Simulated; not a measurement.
# CsSnBr3 (model cell, started as cubic perovskite with Sn in the octahedra), mode at q = (-0.5, -0.5, -0.5) of 24.1i cm⁻¹, pattern of space group no. 140: energy from the parent against largest atomic shift, fitted and tested on a withheld row

System: CsSnBr3 (model cell, started as cubic perovskite with Sn in the octahedra), mode at q = (-0.5, -0.5, -0.5) of 24.1i cm⁻¹, pattern of space group no. 140, 2 Cs, 2 Sn and 6 Br in the cell. Cell as run: a = 8.153, b = 8.153, c = 8.153 Å, angles 90.0, 60.0, 60.0°, 10 atoms. From the study “What CsSnBr3 (model cell, started as cubic perovskite with Sn in the octahedra) distorts into”.

Method: DFT PBEsol, scalar-relativistic, plane waves, PAW; PAW set soft_1. Settings shared by all rows: cutoff 420 eV, 6×6×6 k-mesh. Of the 4 patterns followed to their end from this parent, this one ends 0.103 meV/atom above the lowest, P4/mbm. Another end point lies within 1 meV/atom; how such a difference moves with mesh and cutoff was not tested. Each path keeps the symmetry of its pattern, so a lower phase may lie along a pattern not tried. An optical mode within 15 cm⁻¹ of zero is at the mercy of small errors in the force constants, and even its sign is uncertain. Spin-orbit coupling is left out, which can matter for the heavy elements here.

The table, with one value held back:

| largest atomic shift (Å) | energy from the parent (meV/atom) |
| --- | --- |
| 0 | 0.000 |
| 0.04 | -0.048 |
| 0.08 | -0.191 |
| 0.14 | -0.566 |
| 0.22 | ? |
| 0.32 | -2.336 |
| 0.45 | -3.181 |
| 0.6 | -1.786 |

Fit the rows given and predict the energy from the parent at largest atomic shift = 0.22 Å.

**Law.** Measured from the parent, where it is zero, the energy is expanded in even powers of the amplitude, as for a mode whose two signs are alike. In symbols, E = c2 u² + c4 u⁴ + c6 u⁶, with energy from the parent in meV/atom.

**Fit.** Least squares on 6 rows gives c2 = -30.3059, c4 = 74.2538 and c6 = -10.6988.

| largest atomic shift (Å) | computed | fit | computed − fit |
| --- | --- | --- | --- |
| 0.04 | -0.048 | -0.0483 | 0.0003 |
| 0.08 | -0.191 | -0.1909 | -0.0001 |
| 0.14 | -0.566 | -0.5656 | -0.0004 |
| 0.32 | -2.336 | -2.3362 | 0.0002 |
| 0.45 | -3.181 | -3.1809 | -0.0001 |
| 0.6 | -1.786 | -1.7860 | 0.0000 |

The quadratic term is negative, so the parent is unstable along this mode; the fit's minimum lies at u = 0.463 Å, 3.19 meV/atom down.

**Prediction.** At largest atomic shift = 0.22 Å the law predicts -1.2941 meV/atom. The computed value is -1.294 meV/atom, within one unit of its last digit of the prediction. The row lies between fitted rows, so this is an interpolation. The miss is of the size of the rounding of the printed values.

Wall times in the study that this comes from, which may hold more runs than are used here (PBEsol, CsSnBr3, cutoff 420 eV), all on 4 threads of Arm Neoverse V1, shared host:

| run | atoms | k-mesh | q-mesh | runs | wall time |
| --- | --- | --- | --- | --- | --- |
| SCF | 5 | 4×4×4 | – | 1 | 1.3 s |
| cell relaxation | 5 | 6×6×6 | – | 2 | 4.8 to 8.8 s each |
| DFPT phonons | 5 | 6×6×6 | – | 1 | 44 s |
| DFPT phonons | 5 | 6×6×6 | 2×2×2 | 1 | 4 min |
| SCF | 10 | 6×6×6 | – | 16 | 7.7 to 21 s each |
| cell relaxation | 10 | 6×6×6 | – | 2 | 51 s to 1.8 min each |
| DFPT phonons | 10 | 6×6×6 | – | 1 | 17 min |

[Hosts, paths, dates, database ids (printed as entryN), source tags and the programs' standing remarks are cut or masked in the printed files.]
